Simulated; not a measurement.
# λ, α²F and ρ(T) of LaZnSi in the AlB2 type

Wanted: the electron–phonon coupling λ, α²F(ω) and the phonon-limited resistivity of LaZnSi in the AlB2 type, on meshes from cheap to dear.

Main program and level: unnamed code; DFT PBE, scalar-relativistic, plane waves, PAW; PAW set soft_1.

The structure was built from a prototype and need not be the compound's stable phase.

### 1. The structure

It takes space group P-6m2 (No. 187, hexagonal). The conventional cell has a = 4.296 Å, b = 4.296 Å, c = 4.511 Å, α = 90.00°, β = 90.00°, γ = 120.00°. Nearest to La lie 6 Si at 3.35 Å and 6 Zn at 3.35 Å. Si has 3 Zn at 2.48 Å and 6 La at 3.35 Å nearest. Zn has 3 Si at 2.48 Å and 6 La at 3.35 Å nearest. Farther neighbours are not listed.

### 2. Relaxation

Lattice constant and positions set the bands and the force constants, so the cell is relaxed first.

input.yaml reads:

```yaml
crystal:
  lattice:
    - [4.29598, 0.0, 0.0]
    - [-2.14799, 3.72043, 0.0]
    - [0.0, 0.0, 4.51078]
  atoms:
    - { symbol: La, position: [0.0, 0.0, 0.0] }
    - { symbol: Si, position: [0.33333333, 0.66666667, 0.5] }
    - { symbol: Zn, position: [0.66666667, 0.33333333, 0.5] }
kpoints:
  mp_grid: { grid: [9, 9, 8] }
hamiltonian:
  xc: pbe
  pseudopotentials: { kind: paw, paw: { folder: soft_1 } }
scf:
  occupations: { method: gaussian, width: 0.1 }
output:
  forces: true
  stress: true
  eigenvalues: true
relax:
  adjacent_minimum: "off"
  f_tol: 0.005
  max_steps: 80
  cell: { stress_tol: 0.05 }
```

Started as:

```
$ dft run input.yaml --threads 4 --pin off --max-ram 12288MiB --backend cpu --events-out ev --progress --plain --runs-dir out
```

Numbers of over 12 decimals in the logs are rounded to 6 here.

Output:

```text
Engine: dft, x86_64-unknown-linux-gnu
Pseudopotentials: kind: paw
Pseudopotential: La, paw, valence charge 11, recommended cutoff 420 eV (normal), soft_1/La.paw
Pseudopotential: Si, paw, valence charge 4, recommended cutoff 420 eV (normal), soft_1/Si.paw
Pseudopotential: Zn, paw, valence charge 12, recommended cutoff 420 eV (normal), soft_1/Zn.paw
Functional definition: PBE
  parameter kappa = 0.804
  parameter beta = 0.066725
  exchange = pbe_x(kappa = kappa, mu = beta*pi^2/3)
  correlation = pbe_c(beta = beta)
Crystal: 3 atoms, lattice volume = 72.095 Å³
Basis set: ecut = 420 eV, 1413 PW (Γ), exchange–correlation on 60×60×64 points (8 copies of the dense FFT grid, shifted against one another)
Bands: 18, of which v1, the nominal top of the filled ones, is band 14 counted from 1 (13 counted from 0)
Symmetry: 12 space group operations
Space group: P-6m2 (ITA 187), of the structure as read, at distance tolerance 4.2e-5 Å
k-points: 60 of 648 (time reversal used)
Non-local potential: La, projectors of the file, l = 0: 3, l = 1: 2, l = 2: 2, l = 3: 3
Non-local potential: Si, projectors of the file, l = 0: 2, l = 1: 2, l = 2: 1
Non-local potential: Zn, projectors of the file, l = 0: 2, l = 1: 2, l = 2: 3, l = 3: 1
PAW form: soft (Blöchl's): semilocal exchange-correlation on the pseudo side does not see the compensation charge
PAW one-centre angular grid: La, 590 points (default); XC on 64 Gauss nodes
PAW one-centre angular grid: Si, 110 points (default); XC on 64 Gauss nodes
PAW one-centre angular grid: Zn, 590 points (default); XC on 64 Gauss nodes
Initial density: superposition of atomic densities (chi_scale 0.1, normalization cell, long waves kept (reshape's long-wave potential 0.00 eV rms))
Initial wavefunctions: pseudopotential atomic-orbital guess
Functional: x = pbe(κ = 0.804, μ = 0.219515), c = pbe(β = 0.066725)
SCF iter   1: F=—  HF=-10208.223020 eV  |F-HF|=—  |Δ(HF+E_count)|=         —  Δρ=9.59e-2  dr2=5.71e0  ethr=3.10e-3  ⟨swp⟩=5.6  Hψ=5724  notcnv=0
preconditioner: auto → Kerker (q_TF=auto, 2.316 Å⁻¹)  [metal: Δε(μ)=0.069 eV  Ē_g=8.008 eV  σ=0.100 eV  W_gap=0.35  n_scr=20 (ndim 8)  ℏωp=21.9 eV  f_vac=0.000  D(μ)=1.97/eV (n_scr^D=20)]
SCF iter   2: F=—  HF=-10207.402087 eV  |F-HF|=—  |Δ(HF+E_count)|=   8.21e-1  Δρ=4.61e-2  dr2=5.63e-1  ethr=3.10e-3  ⟨swp⟩=3.4  Hψ=3091  notcnv=0  defer=9
SCF iter   3: F=—  HF=-10207.055345 eV  |F-HF|=—  |Δ(HF+E_count)|=   3.47e-1  Δρ=1.39e-2  dr2=2.10e-1  ethr=2.09e-3  ⟨swp⟩=2.0  Hψ=2372  notcnv=0  defer=9
SCF iter   4: F=—  HF=-10207.014860 eV  |F-HF|=—  |Δ(HF+E_count)|=   4.05e-2  Δρ=6.28e-3  dr2=2.44e-2  ethr=7.78e-4  ⟨swp⟩=2.3  Hψ=2356  notcnv=0  defer=10
SCF iter   5: F=—  HF=-10207.019669 eV  |F-HF|=—  |Δ(HF+E_count)|=   4.81e-3  Δρ=3.70e-3  dr2=6.45e-3  ethr=9.03e-5  ⟨swp⟩=2.0  Hψ=1878  notcnv=0  defer=10
SCF iter   6: F=—  HF=-10207.017938 eV  |F-HF|=—  |Δ(HF+E_count)|=   1.73e-3  Δρ=3.09e-4  dr2=1.07e-4  ethr=2.39e-5  ⟨swp⟩=2.0  Hψ=1886  notcnv=0  defer=10
SCF iter   7: F=—  HF=-10207.017949 eV  |F-HF|=—  |Δ(HF+E_count)|=   1.07e-5  Δρ=4.29e-4  dr2=9.56e-5  ethr=3.98e-7  ⟨swp⟩=2.0  Hψ=1884  notcnv=0  defer=10
SCF iter   8: F=—  HF=-10207.017920 eV  |F-HF|=—  |Δ(HF+E_count)|=   2.85e-5  Δρ=1.29e-4  dr2=8.89e-6  ethr=3.54e-7  ⟨swp⟩=2.0  Hψ=1397  notcnv=0  defer=10
SCF iter   9: F=-10207.017918 eV  HF=-10207.017918 eV  |F-HF|=6.83e-9  |Δ(HF+E_count)|=   2.34e-6  Δρ=8.33e-6  dr2=4.30e-8  ethr=3.70e-10  ⟨swp⟩=6.3  Hψ=7069  notcnv=0
SCF 1 converged in 9 iterations: F = -10207.017918 eV  dr2 = 4.30e-8
  greatest PAW one-centre occupation: 0.980 electrons in one spin orbital (limit 2), on the Zn atom at site 2 (counted from 0), in its partial waves of l = 2
relax step   1: F+E_penalty+E_count = -10207.01791788 eV  Δ(F+E_penalty+E_count) = +0.000e0 eV  max|allowed force component| = 8.172e-17 eV/Å  Δτ_max = 0.0000 Å  P = -3.856 GPa  Ω = 72.095 Å³  (9 SCF iters, dr2 threshold 1.00e-7 eV, accepted)
Crystal: 3 atoms, lattice volume = 67.051 Å³
Basis set: ecut = 420 eV, 1293 PW (Γ), exchange–correlation on 60×60×64 points (8 copies of the dense FFT grid, shifted against one another)
Initial density: handed on by an earlier stage of this run
Initial wavefunctions: those handed on with the density
iter 1 solved again at ethr=1.48e-4 eV; its pass at ethr=3.10e-3 eV (dr2=4.00e-2 eV) is discarded
SCF iter   1: F=—  HF=-10207.077329 eV  |F-HF|=—  |Δ(HF+E_count)|=         —  Δρ=7.82e-3  dr2=4.15e-2  ethr=1.48e-4  ⟨swp⟩=1.9  Hψ=8614  notcnv=0
preconditioner: auto → Kerker (q_TF=auto, 2.345 Å⁻¹)  [metal: Δε(μ)=0.049 eV  Ē_g=9.508 eV  σ=0.100 eV  W_gap=0.26  n_scr=20 (ndim 8)  ℏωp=22.7 eV  f_vac=0.000  D(μ)=2.46/eV (n_scr^D=20)]
SCF iter   2: F=—  HF=-10207.068191 eV  |F-HF|=—  |Δ(HF+E_count)|=   9.14e-3  Δρ=3.05e-3  dr2=4.79e-3  ethr=1.48e-4  ⟨swp⟩=2.0  Hψ=1797  notcnv=0
SCF iter   3: F=—  HF=-10207.065973 eV  |F-HF|=—  |Δ(HF+E_count)|=   2.22e-3  Δρ=1.49e-3  dr2=3.28e-3  ethr=1.78e-5  ⟨swp⟩=2.0  Hψ=1918  notcnv=0
SCF iter   4: F=—  HF=-10207.065246 eV  |F-HF|=—  |Δ(HF+E_count)|=   7.27e-4  Δρ=7.49e-4  dr2=5.22e-4  ethr=1.22e-5  ⟨swp⟩=2.1  Hψ=1542  notcnv=0  defer=1
SCF iter   5: F=—  HF=-10207.065162 eV  |F-HF|=—  |Δ(HF+E_count)|=   8.45e-5  Δρ=2.04e-4  dr2=5.83e-5  ethr=1.93e-6  ⟨swp⟩=2.0  Hψ=1587  notcnv=0  defer=1
SCF iter   6: F=—  HF=-10207.065138 eV  |F-HF|=—  |Δ(HF+E_count)|=   2.34e-5  Δρ=4.79e-5  dr2=3.16e-6  ethr=2.16e-7  ⟨swp⟩=2.0  Hψ=1654  notcnv=0  defer=1
SCF iter   7: F=-10207.065137 eV  HF=-10207.065138 eV  |F-HF|=1.81e-8  |Δ(HF+E_count)|=   7.42e-7  Δρ=7.99e-6  dr2=8.22e-8  ethr=1.11e-9  ⟨swp⟩=6.0  Hψ=6585  notcnv=0
SCF 2 converged in 7 iterations: F = -10207.065137 eV  dr2 = 8.22e-8
  greatest PAW one-centre occupation: 0.979 electrons in one spin orbital (limit 2), on the Zn atom at site 2 (counted from 0), in its partial waves of l = 2
relax step   2: F+E_penalty+E_count = -10207.06513749 eV  Δ(F+E_penalty+E_count) = -4.722e-2 eV  max|allowed force component| = 1.172e-16 eV/Å  Δτ_max = 0.0000 Å  P = +0.908 GPa  Ω = 67.051 Å³  energy of the carried Pulay correction = +8.574e-4 eV  (7 SCF iters, dr2 threshold 3.00e-7 eV, accepted)
Crystal: 3 atoms, lattice volume = 68.100 Å³
Basis set: ecut = 420 eV, 1317 PW (Γ), exchange–correlation on 60×60×64 points (8 copies of the dense FFT grid, shifted against one another)
iter 1 solved again at ethr=9.55e-6 eV; its pass at ethr=3.10e-3 eV (dr2=2.58e-3 eV) is discarded
SCF iter   1: F=—  HF=-10207.071581 eV  |F-HF|=—  |Δ(HF+E_count)|=         —  Δρ=1.63e-3  dr2=2.65e-3  ethr=9.55e-6  ⟨swp⟩=2.0  Hψ=8784  notcnv=0
preconditioner: auto → Kerker (q_TF=auto, 2.338 Å⁻¹)  [metal: Δε(μ)=0.026 eV  Ē_g=9.653 eV  σ=0.100 eV  W_gap=0.15  n_scr=20 (ndim 8)  ℏωp=22.5 eV  f_vac=0.000  D(μ)=2.12/eV (n_scr^D=20)]
SCF iter   2: F=—  HF=-10207.071024 eV  |F-HF|=—  |Δ(HF+E_count)|=   5.57e-4  Δρ=7.58e-4  dr2=5.73e-4  ethr=9.55e-6  ⟨swp⟩=2.2  Hψ=1593  notcnv=0
SCF iter   3: F=—  HF=-10207.070863 eV  |F-HF|=—  |Δ(HF+E_count)|=   1.61e-4  Δρ=4.35e-4  dr2=2.88e-4  ethr=2.12e-6  ⟨swp⟩=2.0  Hψ=1447  notcnv=0
SCF iter   4: F=—  HF=-10207.070784 eV  |F-HF|=—  |Δ(HF+E_count)|=   7.93e-5  Δρ=2.42e-4  dr2=1.85e-5  ethr=1.07e-6  ⟨swp⟩=2.1  Hψ=1642  notcnv=0
SCF iter   5: F=—  HF=-10207.070785 eV  |F-HF|=—  |Δ(HF+E_count)|=   7.95e-7  Δρ=2.38e-5  dr2=6.98e-7  ethr=6.85e-8  ⟨swp⟩=2.0  Hψ=1548  notcnv=0
SCF iter   6: F=-10207.070785 eV  HF=-10207.070785 eV  |F-HF|=1.60e-8  |Δ(HF+E_count)|=   4.53e-8  Δρ=1.46e-5  dr2=1.19e-7  ethr=1.11e-9  ⟨swp⟩=6.9  Hψ=5761  notcnv=0
SCF 3 converged in 6 iterations: F = -10207.070785 eV  dr2 = 1.19e-7
relax step   3: F+E_penalty+E_count = -10207.07078451 eV  Δ(F+E_penalty+E_count) = -5.647e-3 eV  max|allowed force component| = 2.575e-16 eV/Å  Δτ_max = 0.0000 Å  P = -0.122 GPa  Ω = 68.100 Å³  energy of the carried Pulay correction = +6.848e-4 eV  (6 SCF iters, dr2 threshold 3.00e-7 eV, accepted)
[...]
relax step   4: F+E_penalty+E_count = -10207.07084570 eV  Δ(F+E_penalty+E_count) = -6.119e-5 eV  max|allowed force component| = 3.146e-16 eV/Å  Δτ_max = 0.0000 Å  P = -0.001 GPa  Ω = 67.993 Å³  energy of the carried Pulay correction = +7.041e-4 eV  (5 SCF iters, dr2 threshold 4.50e-8 eV, accepted)
Basis set: ecut = 420 eV, 1317 PW (Γ), exchange–correlation on 60×60×60 points (8 copies of the dense FFT grid, shifted against one another)
Initial wavefunctions: pseudopotential atomic-orbital guess (no wavefunctions were taken with the density)
iter 1 solved again at ethr=9.82e-8 eV; its pass at ethr=3.10e-3 eV (dr2=2.65e-5 eV) is discarded
SCF iter   1: F=—  HF=-10207.070160 eV  |F-HF|=—  |Δ(HF+E_count)|=         —  Δρ=9.59e-5  dr2=2.24e-6  ethr=9.82e-8  ⟨swp⟩=3.9  Hψ=9690  notcnv=0
preconditioner: auto → Kerker (q_TF=auto, 2.339 Å⁻¹)  [metal: Δε(μ)=0.057 eV  Ē_g=9.615 eV  σ=0.100 eV  W_gap=0.30  n_scr=20 (ndim 8)  ℏωp=22.5 eV  f_vac=0.000  D(μ)=2.19/eV (n_scr^D=20)]
SCF iter   2: F=—  HF=-10207.070137 eV  |F-HF|=—  |Δ(HF+E_count)|=   2.36e-5  Δρ=1.63e-4  dr2=8.92e-6  ethr=8.30e-9  ⟨swp⟩=2.0  Hψ=1758  notcnv=0
SCF iter   3: F=—  HF=-10207.070136 eV  |F-HF|=—  |Δ(HF+E_count)|=   6.07e-7  Δρ=1.27e-5  dr2=4.51e-8  ethr=8.30e-9  ⟨swp⟩=2.1  Hψ=1579  notcnv=0
SCF iter   4: F=—  HF=-10207.070135 eV  |F-HF|=—  |Δ(HF+E_count)|=   7.19e-7  Δρ=1.12e-5  dr2=1.91e-8  ethr=1.67e-10  ⟨swp⟩=2.0  Hψ=1802  notcnv=0
SCF iter   5: F=—  HF=-10207.070135 eV  |F-HF|=—  |Δ(HF+E_count)|=   7.75e-8  Δρ=1.31e-6  dr2=5.10e-10  ethr=7.08e-11  ⟨swp⟩=2.0  Hψ=1566  notcnv=0
SCF iter   6: F=—  HF=-10207.070135 eV  |F-HF|=—  |Δ(HF+E_count)|=  6.22e-10  Δρ=2.30e-7  dr2=3.54e-11  ethr=1.89e-12  ⟨swp⟩=2.0  Hψ=1614  notcnv=0
SCF iter   7: F=-10207.070135 eV  HF=-10207.070135 eV  |F-HF|=5.46e-12  |Δ(HF+E_count)|=    0.00e0  Δρ=2.92e-8  dr2=1.09e-12  ethr=1.00e-12  ⟨swp⟩=6.0  Hψ=5144  notcnv=0
SCF 5 converged in 7 iterations: F = -10207.070135 eV  dr2 = 1.09e-12
relax step   5: F+E_penalty+E_count = -10207.07013529 eV  Δ(F+E_penalty+E_count) = +7.104e-4 eV  max|allowed force component| = 2.883e-16 eV/Å  Δτ_max = 0.0000 Å  P = -0.002 GPa  Ω = 67.993 Å³  stress off target by 2.46e-3 GPa  SCF on the basis re-selected at this cell (its energy is not comparable with the rows above)  (7 SCF iters)
basis re-selected at this cell: Δ(F+E_penalty+E_count) = +7.104e-4 eV, ΔP = -0.000 GPa vs the last step (what re-selecting the basis moved, of the pressure what is left beyond the Pulay correction that the steps carried, after the strain that the cell walked since its last selection, with what the two solves' SCF thresholds leave and, on support functions, any second-order correction that the steps lacked; it is no measure of the basis error at this ecutwfc). The dense FFT grid was sized anew with the basis: this SCF ran on 30×30×30 points, the steps before it on 30×30×32, so part of this shift can come from that change (see relax.cell in the input reference). [rest of the remark cut]
SCF converged after 7 iterations
Free energy (F): -10207.070135 eV
Harris-Foulkes:  -10207.070135 eV  (|F-HF|=5.46e-12)
Internal energy: -10207.059203 eV  (E = F + TS)
E sigma→0 (E₀):  -10207.064669 eV
Entropy (-TS):   -0.010932 eV (-3.644 meV/atom)
Fermi energy:    10.085223 eV
--- Per-component energies (eV) ---
  E_band       = 9.548353
  E_kinetic    = 373.607587
  E_local      = -2425.724709  (includes V_loc(G=0)·N_el)
  E_nonlocal   = 923.666550
  E_hartree    = 936.103136
  E_xc         = -278.558207
  E_vxc        = -244.886165  (∫ρ·V_xc dr)
  E_paw        = -7822.245977  (= ΣΔE_a)
  E_vpaw       = -489.320967  (= ΣTr[D̂ρ^β])
  E_aug_tail   = -0.000206  (compensation charges beyond the density's cutoff)
  E_ewald      = -1913.907378
  E_smearing   = -0.010932  (= −TS)
  E_closure    = 0.000000  (closes the sum)
  Σ components = -10207.070135   (vs F -10207.070135, Δ=0.00e0)
--- Forces (eV/Å), atoms counted from 1 ---
  atom   1  La     0.00000000    -0.00000000    -0.00000000
  atom   2  Si     0.00000000    -0.00000000    -0.00000000
  atom   3  Zn     0.00000000     0.00000000     0.00000000
  max |Σ_I F_I| component: 7.40e-17 eV/Å
--- Stress (GPa, compression-positive) ---
       -0.001082       0.000000      -0.000000
        0.000000      -0.001082       0.000000
       -0.000000       0.000000      -0.002458
  P = ⅓ Tr σ = -0.0015 GPa (-0.015 kbar)
--- Band table (eV; the first three rows and the last of 60) ---
  k-point 0: bands = [... 10 lower, 9.3299, 9.3299, 9.6819, 9.7488, 10.8911, 11.9366, 11.9366, 12.1823]
  k-point 1: bands = [... 10 lower, 8.7663, 9.4188, 9.4188, 10.4531, 11.0090, 11.8399, 11.8399, 12.1659]
  k-point 2: bands = [... 10 lower, 7.7287, 9.6653, 9.6653, 11.0882, 11.3162, 11.5233, 11.5233, 12.1016]
  k-point 59: bands = [... 10 lower, 4.8434, 8.1014, 8.8635, 10.0350, 12.0335, 12.1302, 12.2118, 12.2591]
--- Relaxed structure (4 steps of the walk, 4 accepted, 1 SCFs on fresh bases) ---
  F+E_penalty+E_count = -10207.07013529 eV   max|allowed force component| = 2.883e-16 eV/Å   (the final SCF, on the basis selected at the relaxed cell)
  cell:  # Å, volume = 67.9931 Å³
    - [4.229015, 0.0, 0.0]
    - [-2.114508, 3.662435, 0.0]
    - [0.0, 0.0, 4.389909]
  atoms:
    - { symbol: La, position: [0, 0, 0.0] }
    - { symbol: Si, position: [0.333333, 0.666667, 0.5] }
    - { symbol: Zn, position: [0.666667, 0.333333, 0.5] }
```

Wall time 19 s (4 threads of Intel Xeon at 2.80GHz (Skylake/Cascade Lake), shared host); peak memory 0.56 GiB.

Step by step:

```
step  energy less that of the first step (eV)  largest force component (eV/Å)  pressure (GPa)  volume (Å³)
   1                                   0.0000                          0.0000           -3.86        72.10
   2                                  -0.0472                          0.0000            0.91        67.05
   3                                  -0.0529                          0.0000           -0.12        68.10
   4                                  -0.0529                          0.0000            0.00        67.99
  5*                                  -0.0522                          0.0000            0.00        67.99
```

Relaxation steps marked * repeat the geometry before them on a plane-wave basis chosen anew for their cell, so energy and pressure can jump there.

The run keeps the 12 symmetry operations that it works with, so distortions that break them were not tested.

| conventional cell, symmetrised | before | after | change |
| --- | --- | --- | --- |
| a (Å) | 4.296 | 4.229 | -1.6 % |
| b (Å) | 4.296 | 4.229 | -1.6 % |
| c (Å) | 4.511 | 4.390 | -2.7 % |
| volume (Å³/atom) | 24.03 | 22.66 | -5.7 % |

The relaxed structure:

```cif
data_structure
_symmetry_space_group_name_H-M 'P 1'
_symmetry_Int_Tables_number 1
_cell_length_a 4.2290
_cell_length_b 4.2290
_cell_length_c 4.3899
_cell_angle_alpha 90.000
_cell_angle_beta 90.000
_cell_angle_gamma 120.000
_cell_volume 67.99
loop_
_atom_site_label
_atom_site_type_symbol
_atom_site_fract_x
_atom_site_fract_y
_atom_site_fract_z
_atom_site_occupancy
La1 La 0.00000 0.00000 0.00000 1
Si2 Si 0.33333 0.66667 0.50000 1
Zn3 Zn 0.66667 0.33333 0.50000 1
```

Numbers from this step:

* pressure: -0.001541 GPa
* volume per atom: 22.66 Å³/atom
* metallic on mesh: yes
* gap on the k-mesh: 0 eV

The largest force is now zero by symmetry and the largest stress component 0.0025 GPa.

### 3. Tight relaxation

No force is left; the cell is relaxed once more with another smearing and tight thresholds.

input.yaml, the sections that differ from step 2:

```yaml
crystal:
  lattice:
    - [4.2290151846, 0.0, 0.0]
    - [-2.1145075923, 3.6624345829, 0.0]
    - [0.0, 0.0, 4.3899086153]
  atoms:
    - { symbol: La, position: [0.0, 0.0, 0.0] }
    - { symbol: Si, position: [0.3333333333, 0.6666666667, 0.5] }
    - { symbol: Zn, position: [0.6666666667, 0.3333333333, 0.5] }
kpoints:
  mp_grid: { grid: [9, 9, 6] }
scf:
  occupations: { method: methfessel_paxton, width: 0.2 }
relax:
  adjacent_minimum: "off"
  f_tol: 0.001
  max_steps: 60
  cell: { stress_tol: 0.01 }
# hamiltonian, output: as in step 2
```

Output:

```text
[the first part of the log is left out]
  E_vxc        = -244.892723  (∫ρ·V_xc dr)
  E_paw        = -7822.243165  (= ΣΔE_a)
  E_vpaw       = -489.317341  (= ΣTr[D̂ρ^β])
  E_aug_tail   = -0.000201  (compensation charges beyond the density's cutoff)
  E_ewald      = -1913.924097
  E_smearing   = -0.002559  (= −TS)
  E_closure    = -0.000000  (closes the sum)
  Σ components = -10207.063915   (vs F -10207.063915, Δ=0.00e0)
[...]
--- Stress (GPa, compression-positive) ---
        0.001415       0.000000      -0.000000
        0.000000       0.001415      -0.000000
       -0.000000      -0.000000       0.000957
  P = ⅓ Tr σ = 0.0013 GPa (0.013 kbar)
--- Band table (eV; the first three rows and the last of 48) ---
[...]
--- Relaxed structure (3 steps of the walk, 3 accepted, 1 SCFs on fresh bases) ---
[...]
cell:  # Å, volume = 67.9864 Å³
    - [4.227700, 0.0, 0]
    - [-2.113850, 3.661296, 0]
    - [0, 0, 4.392211]
  atoms:
    - { symbol: La, position: [0, 0, 0] }
    - { symbol: Si, position: [0.333333, 0.666667, 0.500000] }
    - { symbol: Zn, position: [0.666667, 0.333333, 0.500000] }
```

Run time: 11 s. Hardware: 4 threads; peak memory 0.53 GiB; 41 s of CPU time.

Little changed from the start: no atom moved by 0.005 Å and no cell edge by 0.1 %.

Numbers from this step:

```
pressure : 0.001263 GPa
```

The largest force is now zero by symmetry and the largest stress component 0.0014 GPa, small enough for phonons.

(Part 1 of 3 ends here.)

[Logs are printed without paths, hosts, clocks, repeated set-up lines and the standing remarks that a program may print on its own settings, such as how far it seeks lower states.]

[Hosts, paths, dates, database ids (printed as entryN), source tags and the programs' standing remarks are cut or masked in the printed files.]
